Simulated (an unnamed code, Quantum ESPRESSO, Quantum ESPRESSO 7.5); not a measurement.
## Evanescent states of SrZrO3, cubic perovskite type, lattice constant set to 4.117 Å

Aim: how fast states decay in the gap of SrZrO3, cubic perovskite type, lattice constant set to 4.117 Å.

Program: Quantum ESPRESSO 7.5. Level of theory: plane-wave DFT, LDA, GBRV ultrasoft pseudopotentials (cross-check by the unnamed code with PAW datasets). Results are calculated unless marked as measured.

The structure was built from a prototype and need not be the compound's stable phase.

### Step 1. The starting structure

It takes space group Pm-3m (No. 221, cubic). Conventional cell: a = 4.117 Å, b = 4.117 Å, c = 4.117 Å, α = 90.00°, β = 90.00°, γ = 90.00°. Nearest to Sr lie 12 O at 2.91 Å. O has 2 Zr at 2.06 Å and 4 Sr at 2.91 Å nearest. Zr has 6 O at 2.06 Å nearest. Farther neighbours and most contacts between anions are not listed.

### Step 2. Ground state

pwcond needs a cell whose third axis lies along the current and stands perpendicular to the other two.

scf.in reads:

```
&control
  prefix = 'scf'
  outdir = './out'
  pseudo_dir = './pseudo'
  calculation = 'scf'
  tprnfor = .true.
/
&system
  ibrav = 0
  nat = 5
  ntyp = 3
  ecutwfc = 40
  ecutrho = 200
  occupations = 'fixed'
  nbnd = 24
/
&electrons
  conv_thr = 1e-09
  mixing_beta = 0.6
  electron_maxstep = 120
/
ATOMIC_SPECIES
  Sr  87.6200  sr_lda_v1.uspp.F.UPF
  O   15.9990  o_lda_v1.2.uspp.F.UPF
  Zr  91.2240  zr_lda_v1.uspp.F.UPF
CELL_PARAMETERS angstrom
  4.11700000000000 0.00000000000000 0.00000000000000
  0.00000000000000 4.11700000000000 0.00000000000000
  0.00000000000000 0.00000000000000 4.11700000000000
ATOMIC_POSITIONS crystal
  Sr  0.000000000000 0.000000000000 0.000000000000
  O   0.500000000000 0.500000000000 0.000000000000
  Zr  0.500000000000 0.500000000000 0.500000000000
  O   0.500000000000 0.000000000000 0.500000000000
  O   0.000000000000 0.500000000000 0.500000000000
K_POINTS automatic
  6 6 6 0 0 0
```

Started as:

```bash
$ OMP_NUM_THREADS=1 mpirun -n 2 pw.x -nk 2 -in scf.in > scf.out
```

Output:

```text
Program PWSCF v.7.5 starts
[citation notice left out]

     Parallel version (MPI & OpenMP), running on       2 processor cores
     Number of MPI processes:                 2
     Threads/MPI process:                     1

     MPI processes distributed on     1 nodes
[...]
Current dimensions of program PWSCF are:
     Max number of different atomic species (ntypx) = 10
     Max number of k-points (npk) =  40000
     Max angular momentum in pseudopotentials (lmaxx) =  4
     Message from routine setup:
     using ibrav=0 with symmetry is DISCOURAGED, use correct ibrav instead

     K-points division:     npool     =       2
     Subspace diagonalization in iterative solution of the eigenvalue problem:
     a serial algorithm will be used

     G-vector sticks info
     --------------------
     sticks:   dense  smooth     PW     G-vecs:    dense   smooth      PW
     Sum         973     777    241                22575    16135    2777

     Using Slab Decomposition

     bravais-lattice index     =            0
     lattice parameter (alat)  =       7.7800  a.u.
     unit-cell volume          =     470.9114 (a.u.)^3
     number of atoms/cell      =            5
     number of atomic types    =            3
     number of electrons       =        40.00
     number of Kohn-Sham states=           24
     kinetic-energy cutoff     =      40.0000  Ry
     charge density cutoff     =     200.0000  Ry
     scf convergence threshold =      1.0E-09
     mixing beta               =       0.6000
     number of iterations used =            8  plain     mixing
     Exchange-correlation= SLA  PZ   NOGX NOGC
                           (   1   1   0   0   0   0   0)

     celldm(1)=   7.780002  celldm(2)=   0.000000  celldm(3)=   0.000000
     celldm(4)=   0.000000  celldm(5)=   0.000000  celldm(6)=   0.000000

     crystal axes: (cart. coord. in units of alat)
               a(1) = (   1.000000   0.000000   0.000000 )
               a(2) = (   0.000000   1.000000   0.000000 )
               a(3) = (   0.000000   0.000000   1.000000 )

     reciprocal axes: (cart. coord. in units 2 pi/alat)
               b(1) = (  1.000000  0.000000  0.000000 )
               b(2) = (  0.000000  1.000000  0.000000 )
               b(3) = (  0.000000  0.000000  1.000000 )

     PseudoPot. # 1 for Sr read from file:
     ./pseudo/sr_lda_v1.uspp.F.UPF
     Pseudo is Ultrasoft + core correction, Zval = 10.0
     Generated by new atomic code, or converted to UPF format
     Using radial grid of  883 points,  6 beta functions with:
                l(1) =   0
                l(2) =   0
                l(3) =   1
                l(4) =   1
                l(5) =   2
                l(6) =   2
     Q(r) pseudized with  6 coefficients,  rinner =    1.400   1.400   1.400
                                                       1.400   1.400

     PseudoPot. # 2 for O  read from file:
     ./pseudo/o_lda_v1.2.uspp.F.UPF
     Pseudo is Ultrasoft + core correction, Zval =  6.0
     Generated by new atomic code, or converted to UPF format
     Using radial grid of  737 points,  5 beta functions with:
                l(1) =   0
                l(2) =   0
                l(3) =   1
                l(4) =   1
                l(5) =   2
     Q(r) pseudized with  8 coefficients,  rinner =    0.900   0.900   0.900
                                                       0.900   0.900

     PseudoPot. # 3 for Zr read from file:
     ./pseudo/zr_lda_v1.uspp.F.UPF
     Pseudo is Ultrasoft + core correction, Zval = 12.0
     Generated by new atomic code, or converted to UPF format
     Using radial grid of  887 points,  6 beta functions with:
                l(1) =   0
                l(2) =   0
                l(3) =   1
                l(4) =   1
                l(5) =   2
                l(6) =   2
     Q(r) pseudized with  6 coefficients,  rinner =    1.200   1.200   1.200
                                                       1.200   1.200

     atomic species   valence    mass     pseudopotential
     Sr               10.00    87.62000     Sr( 1.00)
     O                 6.00    15.99900     O ( 1.00)
     Zr               12.00    91.22400     Zr( 1.00)

     48 Sym. Ops., with inversion, found

   Cartesian axes

     site n.     atom                  positions (alat units)
         1        Sr     tau(   1) = (   0.0000000   0.0000000   0.0000000  )
         2        O      tau(   2) = (   0.5000000   0.5000000   0.0000000  )
         3        Zr     tau(   3) = (   0.5000000   0.5000000   0.5000000  )
         4        O      tau(   4) = (   0.5000000   0.0000000   0.5000000  )
         5        O      tau(   5) = (   0.0000000   0.5000000   0.5000000  )

     number of k points=    20
                       cart. coord. in units 2pi/alat
        k(    1) = (   0.0000000   0.0000000   0.0000000), wk =   0.0092593
        k(    2) = (   0.0000000   0.0000000   0.1666667), wk =   0.0555556
        k(    3) = (   0.0000000   0.0000000   0.3333333), wk =   0.0555556
        k(    4) = (   0.0000000   0.0000000  -0.5000000), wk =   0.0277778
        k(    5) = (   0.0000000   0.1666667   0.1666667), wk =   0.1111111
        k(    6) = (   0.0000000   0.1666667   0.3333333), wk =   0.2222222
        k(    7) = (   0.0000000   0.1666667  -0.5000000), wk =   0.1111111
        k(    8) = (   0.0000000   0.3333333   0.3333333), wk =   0.1111111
        k(    9) = (   0.0000000   0.3333333  -0.5000000), wk =   0.1111111
        k(   10) = (   0.0000000  -0.5000000  -0.5000000), wk =   0.0277778
[...]
k(   20) = (  -0.5000000  -0.5000000  -0.5000000), wk =   0.0092593

     Dense  grid:    22575 G-vectors     FFT dimensions: (  36,  36,  36)

     Smooth grid:    16135 G-vectors     FFT dimensions: (  32,  32,  32)

     Estimated max dynamical RAM per process >      61.16 MB

     Estimated total dynamical RAM >     116.80 MB

     Check: negative core charge=   -0.000003

     Initial potential from superposition of free atoms

     starting charge      39.9712, renormalised to      40.0000

     negative rho (up, down):  1.251E-01 0.000E+00
     Starting wfcs are   38 randomized atomic wfcs

     total cpu time spent up to now is        1.4 secs

     per-process dynamical memory:    53.3 Mb

     Self-consistent Calculation

     iteration #  1     ecut=    40.00 Ry     beta= 0.60
     Davidson diagonalization with overlap
     ethr =  1.00E-02,  avg # of iterations =  2.0

     negative rho (up, down):  1.278E-01 0.000E+00

     total cpu time spent up to now is        1.9 secs

     total energy              =    -266.41837311 Ry
     estimated scf accuracy    <       1.68024669 Ry

     iteration #  2     ecut=    40.00 Ry     beta= 0.60
[...]
negative rho (up, down):  1.292E-01 0.000E+00

[...]
total energy              =    -266.76722452 Ry
     estimated scf accuracy    <       2.03864433 Ry

     iteration #  3     ecut=    40.00 Ry     beta= 0.60
[...]
negative rho (up, down):  1.306E-01 0.000E+00

[...]
total energy              =    -267.15729430 Ry
     estimated scf accuracy    <       0.01527667 Ry

     iteration #  4     ecut=    40.00 Ry     beta= 0.60
[...]
negative rho (up, down):  1.320E-01 0.000E+00

[...]
total energy              =    -267.16232599 Ry
     estimated scf accuracy    <       0.01038244 Ry

     iteration #  5     ecut=    40.00 Ry     beta= 0.60
[...]
negative rho (up, down):  1.322E-01 0.000E+00

[...]
total energy              =    -267.16472699 Ry
     estimated scf accuracy    <       0.00054912 Ry

     iteration #  6     ecut=    40.00 Ry     beta= 0.60
[...]
negative rho (up, down):  1.322E-01 0.000E+00

[...]
total energy              =    -267.16486108 Ry
     estimated scf accuracy    <       0.00001225 Ry

     iteration #  7     ecut=    40.00 Ry     beta= 0.60
[...]
negative rho (up, down):  1.322E-01 0.000E+00

[...]
total energy              =    -267.16486414 Ry
     estimated scf accuracy    <       0.00000015 Ry

     iteration #  8     ecut=    40.00 Ry     beta= 0.60
[...]
negative rho (up, down):  1.322E-01 0.000E+00

[...]
total energy              =    -267.16486426 Ry
     estimated scf accuracy    <       0.00000005 Ry

     iteration #  9     ecut=    40.00 Ry     beta= 0.60
[...]
negative rho (up, down):  1.322E-01 0.000E+00

[...]
total energy              =    -267.16486427 Ry
     estimated scf accuracy    <          1.9E-09 Ry

     iteration # 10     ecut=    40.00 Ry     beta= 0.60
[...]
negative rho (up, down):  1.322E-01 0.000E+00

[...]
End of self-consistent calculation

          k = 0.0000 0.0000 0.0000 (  2007 PWs)   bands (ev):

   -37.4881 -24.0843 -15.8013 -15.8013 -15.8013  -7.2857  -6.8568  -6.8568
    -6.0732  -6.0732  -6.0732   7.2262   7.2262   7.2262   7.9832   7.9832
     7.9832   8.7743   8.7743   8.7743  12.3263  12.3263  12.3263  13.5611

          k = 0.0000 0.0000 0.1667 (  1999 PWs)   bands (ev):

   -37.4871 -24.0821 -15.8810 -15.7988 -15.7988  -7.3642  -6.8500  -6.6555
    -6.0690  -6.0690  -5.8904   6.8819   7.1535   7.1535   7.7196   7.7196
     7.7913   7.9494   8.7139   8.7139  12.4259  12.9652  12.9652  14.1133

          k = 0.0000 0.0000 0.3333 (  2012 PWs)   bands (ev):

   -37.4852 -24.0777 -16.0321 -15.7939 -15.7939  -7.5846  -6.8364  -6.0606
    -6.0606  -6.0512  -5.6204   5.8241   6.9967   6.9967   7.0300   7.2943
     7.2943   7.4545   8.6536   8.6536  12.6542  14.2540  14.2540  14.9541

          k = 0.0000 0.0000-0.5000 (  2040 PWs)   bands (ev):

   -37.4842 -24.0755 -16.1040 -15.7914 -15.7914  -7.6836  -6.8295  -6.0564
    -6.0564  -5.7060  -5.5105   5.1731   6.7809   6.9047   6.9047   7.1299
     7.1299   7.3037   8.6348   8.6348  12.7889  15.0156  15.0156  15.3943

          k = 0.0000 0.1667 0.1667 (  1995 PWs)   bands (ev):

   -37.4862 -24.0798 -15.8802 -15.8781 -15.7964  -7.3260  -6.7321  -6.7007
    -6.0639  -5.9403  -5.8254   6.5335   7.0066   7.0735   7.2301   7.5004
     7.8968   7.9450   8.2047   8.6269  13.0060  13.0935  13.3144  14.5816

          k = 0.0000 0.1667 0.3333 (  2011 PWs)   bands (ev):

   -37.4842 -24.0752 -16.0313 -15.8754 -15.7916  -7.4390  -6.7195  -6.3570
    -6.0537  -5.7383  -5.6188   5.7864   6.1130   6.9029   6.9867   7.1222
     7.3486   7.9375   8.1571   8.5423  13.2457  14.2851  14.3028  15.3616

[...]
highest occupied, lowest unoccupied level (ev):     9.0333   12.3263

!    total energy              =    -267.16486427 Ry
     estimated scf accuracy    <          1.8E-10 Ry

     The total energy is the sum of the following terms:
     one-electron contribution =     -59.58611480 Ry
     hartree contribution      =      51.76057811 Ry
     xc contribution           =     -57.77531617 Ry
     ewald contribution        =    -201.56401140 Ry

     convergence has been achieved in  10 iterations

     negative rho (up, down):  1.322E-01 0.000E+00

     Forces acting on atoms (cartesian axes, Ry/au):

     atom    1 type  1   force =     0.00000000    0.00000000    0.00000000
     atom    2 type  2   force =     0.00000000    0.00000000    0.00000000
     atom    3 type  3   force =     0.00000000    0.00000000    0.00000000
     atom    4 type  2   force =     0.00000000    0.00000000    0.00000000
     atom    5 type  2   force =     0.00000000    0.00000000    0.00000000

     Total force =     0.000000     Total SCF correction =     0.000000

[...]
=------------------------------------------------------------------------------=
   JOB DONE.
=------------------------------------------------------------------------------=
```

The job ended after 8.4 s (2 MPI ranks of Intel Xeon Platinum 8488C (Sapphire Rapids), shared host; peak memory 0.22 GiB; 16 s of CPU time).

Numbers from this step:

```
free energy                          : -3634.9632 eV
valence top, on the run's zero       : 9.033 eV
conduction bottom, on the run's zero : 12.33 eV
gap by band count                    : 3.293 eV
```

The program's own clock; routines nest. Time by routine:

| routine | wall time (s) | calls |
| --- | --- | --- |
| PWSCF | 7.66 | 1 |
| electrons | 6.09 | 1 |
| c_bands | 4.31 | 10 |
| cegterg | 3.74 | 100 |
| h_psi | 2.67 | 437 |
| vloc_psi | 1.98 | 437 |
| fftw | 1.89 | 16064 |
| init_run | 1.22 | 1 |
| sum_band | 1.2 | 10 |
| newd | 0.6 | 11 |
| calbec | 0.51 | 577 |
| hinit0 | 0.5 | 1 |
| wfcinit | 0.4 | 1 |
| h_psi:calbec | 0.37 | 437 |

The run needed 10 iterations to bring the estimated error under 1e-09 Ry.

[end of part 1 of 4]

[Logs are printed without paths, hosts, clocks, repeated set-up lines and the standing remarks that a program may print on its own settings, such as how far it seeks lower states.]

[Hosts, paths, dates, database ids (printed as entryN), source tags and the programs' standing remarks are cut or masked in the printed files.]

[Maps of the electrostatic potential energy from the unnamed code leave out the sawtooth potential of an applied field or a dipole correction, so their vacuum need not be flat; planar profiles and work functions include it.]
